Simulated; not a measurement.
**2H-WSTe monolayer in a perpendicular field**

Wanted: the out-of-plane response of the 2H-WSTe monolayer. A positive field points along +c.

Method: plane-wave DFT, PBE-D3(BJ), built-in PAW.

## (1) The starting structure

The cell holds 3 atoms: 1 Te, 1 W and 1 S. Its edges and angles: a = 3.365 Å, b = 3.365 Å, c = 38.414 Å, α = 90.0°, β = 90.0°, γ = 120.0°. Vacuum lies along c.

## (2) Relaxation

The starting cell is a guess, so the in-plane lattice and the atoms are relaxed first, with the slab cut off from its images along the normal.

input.yaml reads:

```yaml
crystal:
  lattice:
    - [3.365, 0.0, 0.0]
    - [-1.6825, 2.9141754837, 0.0]
    - [0.0, 0.0, 38.4136501903]
  atoms:
    - { symbol: Te, position: [0.3333333333, 0.6666666667, 0.4516623626] }
    - { symbol: W, position: [0.0, 0.0, 0.5062296511] }
    - { symbol: S, position: [0.3333333333, 0.6666666667, 0.5483376374] }
  periodic: [true, true, false]
kpoints:
  mp_grid: { grid: [12, 12, 1] }
hamiltonian:
  xc: pbe
  dispersion: d3bj
scf:
  occupations: { method: fermi_dirac, width: 0.05 }
  convergence: { dr2_threshold: 1.0e-09 }
relax:
  f_tol: 0.004
  max_steps: 90
  cell: {}
output:
  write_potential: true
  write_density: true
  volumetric_format: npy
```

Run with:

```sh
$ dft run input.yaml --threads 2 --pin off --max-ram 3072MiB --backend cpu --events-out ev --progress --plain --runs-dir out
```

Numbers of over 12 decimals in the logs are rounded to 6 here.

Log:

```text
Warning: relax.cell: scf.convergence.dr2_threshold = 1e-9 eV is looser than the 1.59519992445e-10 eV advised for a relaxation that steers and ends on the stress (1e-10 eV for each atom of the cell: 3, times the square of relax.cell.stress_2d_tol = 0.05 N/m over 13.7 Å (the atoms' height at the walk's start and 5 Å past either face), 3.646e-2 GPa, over a crystal's default 0.05). What an SCF threshold leaves in a stress goes as its square root, and in the free energy as the threshold itself, and one threshold admits the most on a small cell: [figures from the program's tests cut] Set scf.convergence.dr2_threshold to 1.59519992445e-10 eV or tighter. [rest of the remark cut]
Engine: dft, x86_64-unknown-linux-gnu
Pseudopotentials: kind: paw
Pseudopotential: Te, paw, valence charge 16, recommended cutoff 420 eV (normal), Te.paw
Pseudopotential: W, paw, valence charge 14, recommended cutoff 420 eV (normal), W.paw
Pseudopotential: S, paw, valence charge 6, recommended cutoff 420 eV (normal), S.paw
Functional definition: PBE
  parameter kappa = 0.804
  parameter beta = 0.066725
  exchange = pbe_x(kappa = kappa, mu = beta*pi^2/3)
  correlation = pbe_c(beta = beta)
Crystal: 3 atoms, lattice volume = 376.692 Å³
Basis set: ecut = 420 eV, 7413 PW (Γ), exchange–correlation on 48×48×540 points (8 copies of the dense FFT grid, shifted against one another)
Bands: 22, of which v1, the nominal top of the filled ones, is band 18 counted from 1 (17 counted from 0)
Symmetry: 6 space group operations
Space group: P3m1 (ITA 156), of the structure as read, at distance tolerance 7.2e-5 Å
k-points: 19 of 144 (time reversal used)
Non-local potential: Te, projectors of the file, l = 0: 2, l = 1: 2, l = 2: 2, l = 3: 2
Non-local potential: W, projectors of the file, l = 0: 3, l = 1: 2, l = 2: 2, l = 3: 1
Non-local potential: S, projectors of the file, l = 0: 2, l = 1: 2, l = 2: 2
PAW form: soft (Blöchl's): semilocal exchange-correlation on the pseudo side does not see the compensation charge
PAW one-centre angular grid: Te, 590 points (default); XC on 64 Gauss nodes
PAW one-centre angular grid: W, 590 points (default); XC on 64 Gauss nodes
PAW one-centre angular grid: S, 110 points (default); XC on 64 Gauss nodes
Initial density: superposition of atomic densities (neutral atoms: chi_scale 0, normalization atom), corrected by the library's trained network
Initial wavefunctions: pseudopotential atomic-orbital guess
Functional: x = pbe(κ = 0.804, μ = 0.219515), c = pbe(β = 0.066725)
SCF iter   1: F=—  HF=-18268.600224 eV  |F-HF|=—  |Δ(HF+E_count)|=         —  Δρ=2.60e-3  dr2=6.66e-2  ethr=1.77e-3  ⟨swp⟩=15.5  Hψ=3480  notcnv=0
preconditioner: auto → Resta (q_TF=auto, 1.845 Å⁻¹)  ε∞=2.2  [insulator: Δε(μ)=1.219 eV  Ē_g=7.304 eV  σ=0.050 eV  W_gap=1.00  n_scr=22 (ndim 8)  ℏωp=8.1 eV  f_vac=0.795  D(μ)=0.00/eV (n_scr^D=0)  ε∞_Penn≈2.2  vacuum switching on, ρ_ref=3.9e-3 e/Å³]
SCF iter   2: F=—  HF=-18268.621879 eV  |F-HF|=—  |Δ(HF+E_count)|=   2.17e-2  Δρ=2.62e-3  dr2=3.33e-1  ethr=1.85e-4  ⟨swp⟩=4.5  Hψ=1098  notcnv=0  recentre
SCF iter   3: F=—  HF=-18268.599574 eV  |F-HF|=—  |Δ(HF+E_count)|=   2.23e-2  Δρ=1.77e-3  dr2=2.19e-2  ethr=1.85e-4  ⟨swp⟩=3.6  Hψ=716  notcnv=0
SCF iter   4: F=—  HF=-18268.600692 eV  |F-HF|=—  |Δ(HF+E_count)|=   1.12e-3  Δρ=8.30e-4  dr2=1.81e-3  ethr=6.08e-5  ⟨swp⟩=2.0  Hψ=624  notcnv=0
SCF iter   5: F=—  HF=-18268.601914 eV  |F-HF|=—  |Δ(HF+E_count)|=   1.22e-3  Δρ=2.03e-4  dr2=2.71e-4  ethr=5.02e-6  ⟨swp⟩=3.1  Hψ=908  notcnv=0
SCF iter   6: F=—  HF=-18268.601877 eV  |F-HF|=—  |Δ(HF+E_count)|=   3.73e-5  Δρ=7.71e-5  dr2=5.44e-5  ethr=7.52e-7  ⟨swp⟩=3.6  Hψ=901  notcnv=0
SCF iter   7: F=—  HF=-18268.601896 eV  |F-HF|=—  |Δ(HF+E_count)|=   1.93e-5  Δρ=4.00e-5  dr2=1.39e-5  ethr=1.51e-7  ⟨swp⟩=3.3  Hψ=785  notcnv=0
SCF iter   8: F=—  HF=-18268.601896 eV  |F-HF|=—  |Δ(HF+E_count)|=   2.63e-7  Δρ=2.21e-5  dr2=5.82e-6  ethr=3.87e-8  ⟨swp⟩=3.0  Hψ=857  notcnv=0
SCF iter   9: F=—  HF=-18268.601899 eV  |F-HF|=—  |Δ(HF+E_count)|=   3.69e-6  Δρ=1.37e-5  dr2=2.01e-6  ethr=1.62e-8  ⟨swp⟩=2.0  Hψ=614  notcnv=0
SCF iter  10: F=—  HF=-18268.601820 eV  |F-HF|=—  |Δ(HF+E_count)|=   7.96e-5  Δρ=3.75e-6  dr2=1.61e-7  ethr=5.60e-9  ⟨swp⟩=3.1  Hψ=753  notcnv=0
SCF iter  11: F=—  HF=-18268.601820 eV  |F-HF|=—  |Δ(HF+E_count)|=   1.46e-8  Δρ=7.30e-7  dr2=3.43e-9  ethr=4.48e-10  ⟨swp⟩=3.3  Hψ=900  notcnv=0
SCF iter  12: F=-18268.601820 eV  HF=-18268.601820 eV  |F-HF|=1.08e-9  |Δ(HF+E_count)|=   1.00e-9  Δρ=2.17e-7  dr2=3.40e-10  ethr=2.78e-12  ⟨swp⟩=14.2  Hψ=3801  notcnv=0
SCF 1 converged in 12 iterations: F = -18268.601820 eV  dr2 = 3.40e-10
  greatest PAW one-centre occupation: 1.000 electrons in one spin orbital (limit 2), on the W atom at site 1 (counted from 0), in its partial waves of l = 0
relax step   1: F+E_penalty+E_count = -18268.60181974 eV  Δ(F+E_penalty+E_count) = +0.000e0 eV  max|allowed force component| = 2.163e0 eV/Å  Δτ_max = 0.0000 Å  P = -5.914 N/m  Ω = 376.692 Å³  fix = [c, alpha, beta]  reactions: c +0.000 N/m  (12 SCF iters, accepted)
Crystal: 3 atoms, lattice volume = 372.976 Å³
Basis set: ecut = 420 eV, 7353 PW (Γ), exchange–correlation on 48×48×540 points (8 copies of the dense FFT grid, shifted against one another)
Initial density: handed on by an earlier stage of this run
Initial wavefunctions: those handed on with the density
iter 1 solved again at ethr=7.04e-4 eV; its pass at ethr=3.10e-3 eV (dr2=2.53e-1 eV) is discarded
SCF iter   1: F=—  HF=-18269.024706 eV  |F-HF|=—  |Δ(HF+E_count)|=         —  Δρ=6.05e-3  dr2=2.58e-1  ethr=7.04e-4  ⟨swp⟩=2.0  Hψ=3859  notcnv=0
preconditioner: auto → Resta (q_TF=auto, 1.848 Å⁻¹)  ε∞=2.1  [insulator: Δε(μ)=1.253 eV  Ē_g=7.856 eV  σ=0.050 eV  W_gap=1.00  n_scr=22 (ndim 8)  ℏωp=8.2 eV  f_vac=0.806  D(μ)=0.00/eV (n_scr^D=0)  ε∞_Penn≈2.1  vacuum switching on, ρ_ref=4.5e-3 e/Å³]
SCF iter   2: F=—  HF=-18269.022107 eV  |F-HF|=—  |Δ(HF+E_count)|=   2.60e-3  Δρ=4.46e-3  dr2=3.15e-1  ethr=7.04e-4  ⟨swp⟩=4.1  Hψ=887  notcnv=0
SCF iter   3: F=—  HF=-18268.984203 eV  |F-HF|=—  |Δ(HF+E_count)|=   3.79e-2  Δρ=2.08e-3  dr2=2.98e-2  ethr=7.04e-4  ⟨swp⟩=3.5  Hψ=780  notcnv=0
SCF iter   4: F=—  HF=-18268.984703 eV  |F-HF|=—  |Δ(HF+E_count)|=   5.00e-4  Δρ=1.29e-3  dr2=3.28e-2  ethr=8.28e-5  ⟨swp⟩=3.2  Hψ=780  notcnv=0
SCF iter   5: F=—  HF=-18268.981548 eV  |F-HF|=—  |Δ(HF+E_count)|=   3.15e-3  Δρ=3.51e-4  dr2=6.66e-4  ethr=8.28e-5  ⟨swp⟩=2.3  Hψ=574  notcnv=0
SCF iter   6: F=—  HF=-18268.981804 eV  |F-HF|=—  |Δ(HF+E_count)|=   2.56e-4  Δρ=2.07e-4  dr2=4.04e-4  ethr=1.85e-6  ⟨swp⟩=3.5  Hψ=901  notcnv=0
[...]
Crystal: 3 atoms, lattice volume = 369.489 Å³
Basis set: ecut = 420 eV, 7317 PW (Γ), exchange–correlation on 48×48×540 points (8 copies of the dense FFT grid, shifted against one another)
iter 1 solved again at ethr=1.78e-5 eV; its pass at ethr=3.10e-3 eV (dr2=6.42e-3 eV) is discarded
SCF iter   1: F=—  HF=-18269.000839 eV  |F-HF|=—  |Δ(HF+E_count)|=         —  Δρ=1.07e-3  dr2=6.56e-3  ethr=1.78e-5  ⟨swp⟩=3.1  Hψ=3782  notcnv=0
preconditioner: auto → Resta (q_TF=auto, 1.851 Å⁻¹)  ε∞=2.1  [insulator: Δε(μ)=1.372 eV  Ē_g=7.908 eV  σ=0.050 eV  W_gap=1.00  n_scr=22 (ndim 8)  ℏωp=8.2 eV  f_vac=0.802  D(μ)=0.00/eV (n_scr^D=0)  ε∞_Penn≈2.1  vacuum switching on, ρ_ref=4.5e-3 e/Å³]
SCF iter   2: F=—  HF=-18269.000802 eV  |F-HF|=—  |Δ(HF+E_count)|=   3.67e-5  Δρ=6.56e-4  dr2=1.14e-2  ethr=1.78e-5  ⟨swp⟩=2.6  Hψ=710  notcnv=0
SCF iter   3: F=—  HF=-18269.000019 eV  |F-HF|=—  |Δ(HF+E_count)|=   7.83e-4  Δρ=4.24e-4  dr2=2.89e-3  ethr=1.78e-5  ⟨swp⟩=2.9  Hψ=684  notcnv=0
SCF iter   4: F=—  HF=-18268.999821 eV  |F-HF|=—  |Δ(HF+E_count)|=   1.98e-4  Δρ=2.82e-4  dr2=5.05e-4  ethr=8.04e-6  ⟨swp⟩=2.4  Hψ=557  notcnv=0
SCF iter   5: F=—  HF=-18268.999770 eV  |F-HF|=—  |Δ(HF+E_count)|=   5.06e-5  Δρ=9.47e-5  dr2=3.23e-5  ethr=1.40e-6  ⟨swp⟩=3.2  Hψ=689  notcnv=0
SCF iter   6: F=—  HF=-18268.999793 eV  |F-HF|=—  |Δ(HF+E_count)|=   2.28e-5  Δρ=2.15e-5  dr2=1.32e-6  ethr=8.97e-8  ⟨swp⟩=3.3  Hψ=821  notcnv=0
SCF iter   7: F=—  HF=-18268.999716 eV  |F-HF|=—  |Δ(HF+E_count)|=   7.70e-5  Δρ=4.37e-6  dr2=1.17e-7  ethr=3.67e-9  ⟨swp⟩=3.5  Hψ=890  notcnv=0
SCF iter   8: F=—  HF=-18268.999716 eV  |F-HF|=—  |Δ(HF+E_count)|=   5.05e-8  Δρ=1.06e-6  dr2=8.19e-9  ethr=3.26e-10  ⟨swp⟩=3.4  Hψ=787  notcnv=0
SCF iter   9: F=-18268.999716 eV  HF=-18268.999716 eV  |F-HF|=9.28e-10  |Δ(HF+E_count)|=   7.03e-9  Δρ=2.91e-7  dr2=5.59e-10  ethr=2.78e-12  ⟨swp⟩=11.8  Hψ=4020  notcnv=0
SCF 3 converged in 9 iterations: F = -18268.999716 eV  dr2 = 5.59e-10
relax step   3: F+E_penalty+E_count = -18268.99971594 eV  Δ(F+E_penalty+E_count) = -1.802e-2 eV  max|allowed force component| = 1.129e-1 eV/Å  Δτ_max = 0.0397 Å  P = -0.373 N/m  Ω = 369.489 Å³  energy of the carried Pulay correction = +2.273e-4 eV  fix = [c, alpha, beta]  reactions: c -0.000 N/m  (9 SCF iters, accepted)
[...]
relax step   4: F+E_penalty+E_count = -18269.00057176 eV  Δ(F+E_penalty+E_count) = -8.558e-4 eV  max|allowed force component| = 1.111e-2 eV/Å  Δτ_max = 0.0056 Å  P = +0.021 N/m  Ω = 368.720 Å³  energy of the carried Pulay correction = +2.518e-4 eV  fix = [c, alpha, beta]  reactions: c +0.000 N/m  (8 SCF iters, accepted)
[...]
relax step   5: F+E_penalty+E_count = -18269.00057247 eV  Δ(F+E_penalty+E_count) = -7.152e-7 eV  max|allowed force component| = 3.072e-4 eV/Å  Δτ_max = 0.0003 Å  P = -0.001 N/m  Ω = 368.819 Å³  energy of the carried Pulay correction = +2.487e-4 eV  fix = [c, alpha, beta]  reactions: c -0.000 N/m  (6 SCF iters, accepted)
Initial wavefunctions: pseudopotential atomic-orbital guess (no wavefunctions were taken with the density)
iter 1 solved again at ethr=1.32e-7 eV; its pass at ethr=3.10e-3 eV (dr2=4.76e-5 eV) is discarded
SCF iter   1: F=—  HF=-18269.000361 eV  |F-HF|=—  |Δ(HF+E_count)|=         —  Δρ=1.36e-5  dr2=9.46e-8  ethr=1.32e-7  ⟨swp⟩=6.4  Hψ=5596  notcnv=0
SCF iter   2: F=—  HF=-18269.000305 eV  |F-HF|=—  |Δ(HF+E_count)|=   5.66e-5  Δρ=6.90e-6  dr2=2.55e-8  ethr=2.63e-10  ⟨swp⟩=4.6  Hψ=1263  notcnv=0
SCF iter   3: F=—  HF=-18269.000305 eV  |F-HF|=—  |Δ(HF+E_count)|=   3.17e-8  Δρ=1.51e-6  dr2=8.00e-8  ethr=7.07e-11  ⟨swp⟩=3.0  Hψ=867  notcnv=0  recentre
SCF iter   4: F=—  HF=-18269.000305 eV  |F-HF|=—  |Δ(HF+E_count)|=   6.20e-9  Δρ=8.88e-7  dr2=3.39e-9  ethr=7.07e-11  ⟨swp⟩=2.9  Hψ=634  notcnv=0
SCF iter   5: F=-18269.000305 eV  HF=-18269.000305 eV  |F-HF|=9.09e-11  |Δ(HF+E_count)|=  4.18e-10  Δρ=2.16e-7  dr2=7.52e-11  ethr=2.78e-12  ⟨swp⟩=14.9  Hψ=4094  notcnv=0
SCF 6 converged in 5 iterations: F = -18269.000305 eV  dr2 = 7.52e-11
relax step   6: F+E_penalty+E_count = -18269.00030484 eV  Δ(F+E_penalty+E_count) = +2.676e-4 eV  max|allowed force component| = 3.033e-4 eV/Å  Δτ_max = 0.0000 Å  P = +0.001 N/m  Ω = 368.819 Å³  fix = [c, alpha, beta]  reactions: c +0.000 N/m  stress off target by 1.19e-3 N/m on what of the cell is left free  SCF on the basis re-selected at this cell (its energy is not comparable with the rows above)  (5 SCF iters)
basis re-selected at this cell: Δ(F+E_penalty+E_count) = +2.676e-4 eV, ΔP = +0.002 N/m vs the last step (what re-selecting the basis moved, of the pressure what is left beyond the Pulay correction that the steps carried, after the strain that the cell walked since its last selection, with what the two solves' SCF thresholds leave and, on support functions, any second-order correction that the steps lacked; it is no m [...]
WARN: The output density's exchange-correlation potential varies sharply where the density is thin. Do not read a vacuum level from v_tot or v_xc, or from such a field of the output density. On a cell that repeats whose density bears no net charge and no dipole along the vacuum's axis use v_es (v_loc + v_h of the components); under efield.dipole_correction with no amplitude use v_es + v_field, which holds any externa [...]
SCF converged after 5 iterations
Free energy (F): -18269.000305 eV
Harris-Foulkes:  -18269.000305 eV  (|F-HF|=9.09e-11)
Internal energy: -18269.000305 eV  (E = F + TS)
E sigma→0 (E₀):  -18269.000305 eV
Entropy (-TS):   -0.000000 eV (-0.000 meV/atom)
Fermi energy:    -4.385166 eV
--- Per-component energies (eV) ---
  E_band       = -1018.717111
  E_kinetic    = 739.706034
  E_local      = -99901.701313  (includes V_loc(G=0)·N_el)
  E_nonlocal   = -280.536534
  E_hartree    = 49683.006527
  E_xc         = -488.978494
  E_vxc        = -431.287055  (∫ρ·V_xc dr)
  E_paw        = -13825.758828  (= ΣΔE_a)
  E_vpaw       = -510.911928  (= ΣTr[D̂ρ^β])
  E_aug_tail   = -0.000252  (compensation charges beyond the density's cutoff)
  E_ewald      = 45806.314897
  E_disp       = -1.052342  (pairwise vdW)
  E_smearing   = -0.000000  (= −TS)
  E_closure    = -0.000000  (closes the sum)
  Σ components = -18269.000305   (vs F -18269.000305, Δ=0.00e0)
--- Forces (eV/Å), atoms counted from 1 ---
  atom   1  Te    -0.00000000    -0.00000000     0.00004247
  atom   2  W      0.00000000     0.00000000    -0.00030350
  atom   3  S      0.00000000     0.00000000     0.00026044
  max |Σ_I F_I| component: 5.97e-7 eV/Å
--- 2D stress c σ (N/m, compression-positive) ---
        0.001191      -0.000000       0.000000
        0.000000       0.001191      -0.000000
        0.000000      -0.000000       0.000000
  P = ½ c Tr σ = 0.0012 N/m
--- Band table (eV; the first three rows and the last of 19) ---
  k-point 0: bands = [... 14 lower, -7.8090, -5.8823, -5.8823, -5.0408, -2.2771, -2.2771, -1.4376, -1.2376]
  k-point 1: bands = [... 14 lower, -7.6376, -6.0965, -5.9824, -5.0736, -2.4045, -2.2054, -1.9027, -1.3509]
  k-point 2: bands = [... 14 lower, -7.7335, -6.6066, -6.1387, -5.3105, -2.9647, -2.3216, -2.2939, -1.3480]
  k-point 18: bands = [... 14 lower, -8.6856, -8.5140, -7.2460, -5.2955, -3.6246, -2.5857, -1.6446, -0.3197]
  the weakly bound empty levels are not read free of the cell's end (no_gap_told)
--- Relaxed structure (5 steps of the walk, 5 accepted, 1 SCFs on fresh bases) ---
  F+E_penalty+E_count = -18269.00030484 eV   max|allowed force component| = 3.033e-4 eV/Å   (the final SCF, on the basis selected at the relaxed cell)
  cell:  # Å, volume = 368.8186 Å³
    - [3.329648, 0.0, 0]
    - [-1.664824, 2.883560, 0]
    - [0, 0, 38.4136501903]
  atoms:
    - { symbol: Te, position: [0.333333, 0.666667, 0.455868] }
    - { symbol: W, position: [0, -3.700743415524894e-17, 0.505816] }
    - { symbol: S, position: [0.333333, 0.666667, 0.544546] }
```

The job ended after 38 s (2 threads of Intel Xeon Platinum 8488C (Sapphire Rapids), shared host; peak memory 0.68 GiB).

Relaxation path:

```csv
step,energy less that of the first step (eV),largest force component (eV/Å),volume (Å³)
1,0.0000,2.1632,376.69
2,-0.3799,0.8004,372.98
3,-0.3979,0.1129,369.49
4,-0.3988,0.0111,368.72
5,-0.3988,0.0003,368.82
6*,-0.3985,0.0003,368.82
```

Relaxation steps marked * repeat the geometry before them on a plane-wave basis chosen anew for their cell, so energy and pressure can jump there.

Forces are held to the 6 operations that the run works with; a distortion that breaks them can't arise in this run.

```csv
cell as run,before,after,change
a (Å),3.365,3.330,-1.1 %
b (Å),3.365,3.330,-1.1 %
```

The atoms that moved most (Å, along periodic axes as changes of fractional coordinates times the final cell, across vacuum about the mean position):

```csv
atom,dx,dy,dz,length
Te1,0.000,0.000,0.162,0.162
S3,0.000,0.000,-0.146,0.146
W2,0.000,0.000,-0.016,0.016
```

Final coordinates:

```xyz
3
Lattice="3.3296 0.0000 0.0000 -1.6648 2.8836 0.0000 0.0000 0.0000 38.4137" Properties=species:S:1:pos:R:3
Te    0.0000    1.9224   17.5116
W     0.0000    0.0000   19.4302
S     0.0000    1.9224   20.9180
```

The lattice constant a goes from 3.365 to 3.330 Å.

(Part 1 of 2 ends here.)

[Logs are printed without paths, hosts, clocks, repeated set-up lines and the standing remarks that a program may print on its own settings, such as how far it seeks lower states.]

[Hosts, paths, dates, database ids (printed as entryN), source tags and the programs' standing remarks are cut or masked in the printed files.]

[Maps of the electrostatic potential energy from the program leave out the sawtooth potential of an applied field or a dipole correction, so their vacuum need not be flat; planar profiles and work functions include it.]
